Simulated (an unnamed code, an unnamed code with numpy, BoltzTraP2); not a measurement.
# Mg2SO (invented, alpha-NaFeO2 type): band edges, effective masses and transport, part 2 of 2

Wanted: the gap, valleys, effective masses and constant-relaxation-time transport of Mg2SO (invented, alpha-NaFeO2 type).

unnamed code; DFT PBE, scalar-relativistic, plane waves, PAW.

So far, gap on the ground-state mesh (eV): step 2 (a first look on a coarse mesh) 3.12; step 3 (rough relaxation) 0.980; step 4 (relaxation) 0.954; step 5 (tighter thresholds) 0.952; step 7 (curvature at the band edges) 0.952.

### 8. Boltzmann transport at constant relaxation time

Boltzmann transport with one relaxation time: doping only moves the chemical potential, and τ drops out of the Seebeck and Hall coefficients.

This step: DFT PBE, scalar-relativistic, plane waves, PAW (unnamed code with numpy post-processing).

This step gave:

```yaml
hole_density_of_states_mass_at_300_k: 2.96 m_e, all valleys
electron_density_of_states_mass_at_300_k: 0.273 m_e, all valleys; rough where light
gap_used: 0.9519 eV
```

Rigid bands, constant relaxation time; rows that the mesh does not resolve are left out; y agrees with x. Transport, by row, the first 40 of 47 rows:

```csv
T (K),"doping (cm^-3, + holes)",mu - E_VBM (eV),S x (uV/K),S z (uV/K),sigma/tau x (1/(Ω m s)),sigma/tau z (1/(Ω m s)),kappa_e/tau x (W/(m K s)),kappa_e/tau z (W/(m K s)),S² sigma/tau x (W/(m K² s)),S² sigma/tau z (W/(m K² s)),"R_H, B along z (cm³/C)",Lorenz number (1e-8 V²/K²),conductivity mass (m_e),minority/majority carriers,mean S with tau ~ 1/DOS (uV/K)
300,-1.00e21,1.915,-11.7,-10.8,5.24e19,7.37e19,3.82e14,5.39e14,7.17e9,8.53e9,-0.00621,2.43,0.474,8.60e-34,-3.1
300,-3.00e20,1.448,-21.8,-21.4,1.95e19,2.84e19,1.41e14,2.06e14,9.25e9,1.30e10,-0.0208,2.42,0.376,2.00e-25,-8.6
300,-1.00e20,1.209,-42.1,-41.7,7.38e18,1.09e19,5.24e13,7.73e13,1.31e10,1.90e10,-0.0624,2.36,0.329,6.30e-21,-22.7
300,-3.00e19,1.07,-84.3,-84.8,2.41e18,3.58e18,1.60e13,2.36e13,1.72e10,2.58e10,-0.208,2.21,0.302,4.50e-18,-52.8
300,-1.00e19,1.002,-147.2,-149.4,8.45e17,1.23e18,5.15e12,7.53e12,1.83e10,2.75e10,-0.625,2.03,0.289,1.90e-16,-105.6
300,-3.00e18,0.9546,-236.2,-238.7,2.60e17,3.76e17,1.49e12,2.18e12,1.45e10,2.14e10,-2.09,1.92,0.283,3.90e-15,-189.2
300,-1.00e18,0.9214,-326.1,-328.6,8.74e16,1.26e17,4.91e11,7.16e11,9.30e9,1.36e10,-6.26,1.88,0.281,4.20e-14,-277.1
300,-1.00e17,0.8597,-522.3,-524.9,8.78e15,1.26e16,4.88e10,7.10e10,2.40e9,3.48e9,-62.6,1.86,0.28,4.60e-12,-472.3
300,1.00e17,0.1849,835.4,767.6,4.06e15,1.23e14,2.09e10,3.35e8,2.83e9,72600000,113,1.7,1.03,4.60e-12,792
300,1.00e18,0.1253,637,569.2,4.06e16,1.23e15,2.09e11,3.35e9,1.65e10,3.98e8,11.3,1.7,1.03,4.60e-14,593.7
300,3.00e18,0.0968,542.5,474.5,1.22e17,3.68e15,6.26e11,1.00e10,3.58e10,8.28e8,3.77,1.7,1.03,5.10e-15,499.4
300,1.00e19,0.0652,439.1,370.9,4.05e17,1.21e16,2.09e12,3.34e10,7.82e10,1.67e9,1.13,1.71,1.03,4.50e-16,396.7
300,3.00e19,0.0355,345.5,276.7,1.22e18,3.53e16,6.28e12,9.94e10,1.45e11,2.70e9,0.376,1.71,1.03,4.80e-17,305
300,1.00e20,-2.00e-4,245.2,174.5,4.04e18,1.06e17,2.11e13,3.23e11,2.43e11,3.23e9,0.112,1.73,1.03,3.60e-18,210.8
300,3.00e20,-0.0411,157.9,85,1.20e19,2.39e17,6.48e13,9.02e11,3.00e11,1.73e9,0.0371,1.79,1.04,2.50e-19,137.5
300,1.00e21,-0.1178,72.4,13,3.90e19,3.66e17,2.42e14,2.25e12,2.05e11,62200000,0.011,2.07,1.08,3.80e-21,67.4
600,-1.00e21,1.911,-23,-21.6,5.22e19,7.34e19,7.57e14,1.06e15,2.75e10,3.41e10,-0.00622,2.42,0.475,3.20e-17,-6.2
600,-3.00e20,1.442,-43.4,-42.7,1.94e19,2.82e19,2.74e14,3.98e14,3.65e10,5.13e10,-0.0208,2.36,0.379,9.20e-13,-18.8
600,-1.00e20,1.199,-81.5,-80.7,7.28e18,1.07e19,9.66e13,1.42e14,4.83e10,6.98e10,-0.0625,2.21,0.335,3.00e-10,-47.6
600,-3.00e19,1.05,-148.9,-149,2.34e18,3.46e18,2.86e13,4.18e13,5.19e10,7.68e10,-0.209,2.03,0.311,1.80e-8,-104.3
600,-1.00e19,0.9641,-229,-229.9,8.06e17,1.18e18,9.32e12,1.36e13,4.22e10,6.26e10,-0.627,1.92,0.302,2.90e-7,-178.7
600,-3.00e18,0.891,-326.8,-328.2,2.45e17,3.59e17,2.77e12,4.03e12,2.62e10,3.87e10,-2.09,1.88,0.299,3.90e-6,-274.2
600,-1.00e18,0.831,-419.7,-421.2,8.20e16,1.20e17,9.21e11,1.34e12,1.44e10,2.13e10,-6.27,1.87,0.298,3.80e-5,-366.3
600,-1.00e17,0.7107,-613.4,-618.5,8.26e15,1.21e16,1.29e11,1.34e11,3.11e9,4.62e9,-62.1,2.28,0.297,0.0038,-563.1
600,1.00e17,0.4229,891.5,36.2,3.99e15,1.13e14,1.13e11,6.17e10,3.17e9,148000,108,5.91,1.05,0.0038,306.4
600,1.00e18,0.304,709.2,618.1,3.94e16,6.64e14,3.72e11,1.37e10,1.98e10,2.54e8,11.1,1.59,1.06,3.90e-5,679.9
600,3.00e18,0.2471,614.6,535.4,1.18e17,1.98e15,1.09e12,1.34e10,4.47e10,5.67e8,3.69,1.54,1.06,4.30e-6,592.7
600,1.00e19,0.1845,511,433.1,3.94e17,6.55e15,3.65e12,3.41e10,1.03e11,1.23e9,1.11,1.54,1.06,3.80e-7,490.1
600,3.00e19,0.1267,416.5,338.7,1.18e18,1.93e16,1.10e13,9.94e10,2.05e11,2.21e9,0.369,1.54,1.06,4.20e-8,396.2
600,1.00e20,0.0608,313.4,235.4,3.93e18,6.07e16,3.69e13,3.29e11,3.86e11,3.36e9,0.111,1.56,1.07,3.50e-9,294.8
600,3.00e20,-0.0065,220.4,142.6,1.17e19,1.55e17,1.14e14,9.76e11,5.70e11,3.15e9,0.0367,1.61,1.07,3.20e-10,205.9
600,1.00e21,-0.1077,123,52.1,3.83e19,3.16e17,4.17e14,3.06e12,5.79e11,8.57e8,0.0109,1.81,1.1,1.30e-11,114.8
900,-3.00e20,1.432,-64.7,-63.5,1.91e19,2.78e19,3.92e14,5.67e14,8.00e10,1.12e11,-0.0209,2.27,0.384,2.00e-8,-30.2
900,-1.00e20,1.182,-115.8,-114.8,7.12e18,1.05e19,1.35e14,1.96e14,9.55e10,1.38e11,-0.0627,2.09,0.342,1.50e-6,-72.4
900,-3.00e19,1.016,-195.8,-195.4,2.26e18,3.34e18,3.99e13,5.81e13,8.68e10,1.27e11,-0.209,1.95,0.322,4.20e-5,-144.8
900,-1.00e19,0.908,-281.5,-281.9,7.72e17,1.14e18,1.35e13,1.91e13,6.12e10,9.03e10,-0.627,1.92,0.316,5.10e-4,-227.6
900,-3.00e18,0.8067,-377.3,-382.1,2.36e17,3.46e17,5.37e12,5.75e12,3.36e10,5.05e10,-2.06,2.24,0.312,0.0063,-326.1
900,-1.00e18,0.7228,-434.2,-471.5,8.45e16,1.21e17,5.46e12,2.05e12,1.59e10,2.69e10,-5.53,4.96,-,0.053,-414.6
900,-1.00e17,0.624,-217.5,-576.6,3.10e16,3.44e16,1.17e13,7.22e11,1.47e9,1.14e10,-8.57,27.7,-,0.67,-513.5
900,1.00e17,0.5923,9.1,-607,2.71e16,2.30e16,1.32e13,6.10e11,2260000,8.48e9,-3.81,39,-,0.67,-536
```

Mean of the diagonal. Table of Seebeck coefficient by p-type doping:

```csv
p-type doping (cm^-3),300 K (μV/K),600 K (μV/K),900 K (μV/K)
1.0e17,813,606,-196
1.0e18,614,679,190
3.0e18,520,588,324
1.0e19,416,485,461
3.0e19,323,390,421
1.0e20,222,287,325
3.0e20,134,194,232
1.0e21,52.6,99.3,134
```

The density of states by energy, zero at the valence-band maximum; read off at these points:

```csv
energy (eV),density of states (states/eV/cell)
-1.50,1.22
-1.44,1.25
-1.40,1.10
-1.32,1.40
-1.30,1.25
-1.20,1.64
-1.18,1.65
-1.10,1.34
-1.00,1.11
-0.92,1.11
-0.90,0.894
-0.80,0.825
-0.70,0.793
-0.60,0.800
-0.54,0.839
-0.50,0.755
-0.40,0.75
-0.30,0.669
-0.20,0.552
-0.10,0.551
0.00,0.056
0.10,0
0.20,0
0.30,0
0.40,0
0.50,0
0.60,0
0.70,0
0.80,0
0.90,0
1.00,0.012
1.10,0.023
1.20,0.0320
1.30,0.043
1.40,0.0540
1.50,0.062
1.60,0.065
1.70,0.0830
1.80,0.094
1.90,0.104
2.00,0.131
2.10,0.122
2.20,0.129
2.30,0.167
2.40,0.176
```

The hot, lightly doped rows show conduction by both carriers. Its onset is set by the gap, which a semilocal level does not get right.

Settings: bands on 18×18×18 points, 3245 star functions (5 a point), sums on 120×120×120; no shift of the gap.

The thermal density-of-states mass of electrons, 0.27 mₑ, agrees with 0.27 mₑ from the curvature and the valley count.

### 9. The same bands in BoltzTraP2

A public code on the same bands checks the own sums.

This step: DFT PBE, scalar-relativistic, plane waves, PAW; rigid bands, constant relaxation time (BoltzTraP2 26.3.1).

Run with:

```
> btp2 -vv -n 2 interpolate -m 5 -e -0.1 -E 0.1 boltztrap.boltztrap
> btp2 -vv -n 2 integrate interpolation.bt2 300:1000:300
```

Run time: 4.3 s. Hardware: 2 threads of Intel Xeon 6975P-C (Granite Rapids), shared host; peak memory 0.63 GiB; 4.9 s of CPU time.

Resolved: 1.6 or more steps of the interpolation mesh to the thermal or Fermi wavevector, and some 400 points in the thermal shell; interpolated between the rows of .condtens and .halltens to the stated doping; y agrees with x. Transport, by row:

```csv
T (K),"doping (cm^-3, + holes)",mu - E_VBM (eV),S x (uV/K),S z (uV/K),sigma/tau x (1/(Ω m s)),sigma/tau z (1/(Ω m s)),kappa_e/tau x (W/(m K s)),kappa_e/tau z (W/(m K s)),"R_H xyz, B along z (cm³/C)",resolved by the mesh
300,-1.00e21,1.915,-7.2,-15.7,5.44e19,7.33e19,3.66e14,5.43e14,-0.00596,yes
300,-3.00e20,1.448,-21.9,-18.7,2.00e19,2.85e19,1.36e14,2.04e14,-0.0203,yes
300,-1.00e20,1.208,-37.3,-37.8,7.35e18,1.08e19,5.18e13,7.82e13,-0.0628,no
300,-3.00e19,1.07,-86.4,-85.3,2.45e18,3.61e18,1.58e13,2.39e13,-0.205,no
300,-1.00e19,1.002,-149.3,-155.8,8.38e17,1.20e18,5.16e12,7.35e12,-0.63,no
300,-1.00e18,0.9196,-319.1,-329.8,8.60e16,1.16e17,5.30e11,7.27e11,-6.38,no
300,1.00e18,0.1253,639.8,567,4.04e16,1.25e15,1.99e11,3.45e9,11.2,yes
300,1.00e19,0.0652,441.5,368.9,4.04e17,1.23e16,2.01e12,3.43e10,1.12,yes
300,3.00e19,0.0355,347.1,275,1.22e18,3.56e16,6.09e12,1.02e11,0.372,yes
300,1.00e20,-1.00e-4,245.1,173.4,4.06e18,1.06e17,2.10e13,3.27e11,0.111,yes
300,3.00e20,-0.0411,158.5,84.7,1.20e19,2.38e17,6.54e13,9.09e11,0.0371,yes
300,1.00e21,-0.1178,68.1,13.1,3.90e19,3.67e17,2.47e14,2.23e12,0.011,yes
600,-1.00e21,1.911,-22.3,-22.1,5.24e19,7.35e19,7.53e14,1.06e15,-0.00619,yes
600,-3.00e20,1.442,-44,-42.5,1.94e19,2.81e19,2.73e14,3.99e14,-0.0208,yes
600,-1.00e20,1.199,-81.1,-79.4,7.23e18,1.07e19,9.68e13,1.43e14,-0.0629,yes
600,-3.00e19,1.05,-148.5,-149.7,2.35e18,3.48e18,2.84e13,4.13e13,-0.208,no
600,-1.00e19,0.9637,-229.1,-232.5,8.04e17,1.18e18,9.30e12,1.33e13,-0.628,yes
600,-1.00e18,0.8301,-419.1,-424.3,8.15e16,1.18e17,9.28e11,1.31e12,-6.31,yes
600,1.00e18,0.3041,709.2,617.9,3.95e16,6.66e14,3.69e11,1.31e10,11,yes
600,1.00e19,0.1846,511.1,432.6,3.95e17,6.57e15,3.63e12,3.41e10,1.1,yes
600,3.00e19,0.1267,416.6,338.2,1.18e18,1.94e16,1.09e13,1.00e11,0.368,yes
600,1.00e20,0.0609,313.4,235,3.94e18,6.07e16,3.69e13,3.31e11,0.11,yes
600,3.00e20,-0.0065,220.3,142.5,1.18e19,1.54e17,1.14e14,9.80e11,0.0367,yes
600,1.00e21,-0.1078,123,52.2,3.84e19,3.16e17,4.17e14,3.06e12,0.0109,yes
900,-1.00e21,1.905,-34.3,-32.5,5.20e19,7.30e19,1.12e15,1.56e15,-0.00622,yes
900,-3.00e20,1.432,-65.1,-63.6,1.91e19,2.78e19,3.92e14,5.67e14,-0.0209,yes
900,-1.00e20,1.182,-115.7,-114.1,7.10e18,1.05e19,1.35e14,1.97e14,-0.0629,yes
900,-3.00e19,1.016,-195.4,-195.4,2.26e18,3.35e18,3.99e13,5.76e13,-0.209,yes
900,-1.00e19,0.9076,-281.2,-282.8,7.71e17,1.13e18,1.35e13,1.89e13,-0.628,yes
900,-1.00e18,0.7223,-433.2,-472.7,8.44e16,1.20e17,5.49e12,2.02e12,-5.53,yes
900,1.00e18,0.4944,598.2,-629.1,4.53e16,6.97e15,8.34e12,8.77e11,7.3,yes
900,1.00e19,0.3197,547.4,286.6,3.86e17,5.15e15,6.11e12,1.08e12,1.09,yes
900,3.00e19,0.2336,454.5,354.8,1.16e18,1.34e16,1.59e13,5.01e11,0.363,yes
900,1.00e20,0.1369,351.1,272.7,3.85e18,4.24e16,5.26e13,4.92e11,0.109,yes
900,3.00e20,0.0419,257.2,181.8,1.15e19,1.14e17,1.61e14,1.17e12,0.0362,yes
900,1.00e21,-0.0874,156.8,88.7,3.76e19,2.70e17,5.76e14,3.82e12,0.0107,yes
```

Where its mesh resolves the carriers it lies within 3 µV/K of the own sums, in the mean over directions.

### 10. What came out

| Item | Value |
| --- | --- |
| gap | 0.952 eV, direct |
| valence-band maximum | Γ |
| conduction-band minimum | Γ |
| electron masses (mₑ) | 0.211, 0.303, 0.303 |
| hole masses along [100], from the top branch down (mₑ) | 1.12, 0.199 |
| hole masses along [001], from the top branch down (mₑ) | 9.63, 9.63 |
| Seebeck coefficient at 300 K, n-type 1e19 cm⁻³ (x, y, z) | -147, -147, -149 µV/K |
| Seebeck coefficient at 300 K, p-type 1e19 cm⁻³ (x, y, z) | 439, 439, 371 µV/K |

What this shows: Mg2SO (invented, alpha-NaFeO2 type) has a direct gap of 0.95 eV at this level, from Γ to Γ, with conductivity masses of 0.26 mₑ (from the curvature) for electrons and 1.0 mₑ (thermal average) for holes. The valence top is 2-fold degenerate, so holes have several branches whose masses depend on direction. At 1e20 cm⁻³ and 300 K the power factor over τ is larger for holes, by a factor of 11; equal relaxation times are assumed, which favours heavy bands. At low doping and high temperature, carriers excited across this gap cut the Seebeck coefficient and raise the Lorenz number. BoltzTraP2 and the finer own interpolation differ by 0 µV/K in the median over 30 shared points, 3 at most. Between 1e17 and 1e18 cm⁻³ the Seebeck coefficient of holes falls by 198 µV/K, the (k/e) ln 10 = 198 µV/K a decade of a non-degenerate gas. Semilocal functionals usually give gaps that are too small, and light masses that are too light along with them. The structure was built on a prototype and is not known to exist; its stability against other structures was not tested. Heavy hole masses rest on level differences of a few meV, which the changing plane-wave count disturbs at this cutoff; they can be off by a quarter.

[Launcher and loader lines and one remark on files are left out of these logs.]

[Logs are printed without paths, hosts, clocks, repeated set-up lines and the standing remarks that a program may print on its own settings, such as how far it seeks lower states.]

[Hosts, paths, dates, database ids (printed as entryN), source tags and the programs' standing remarks are cut or masked in the printed files.]
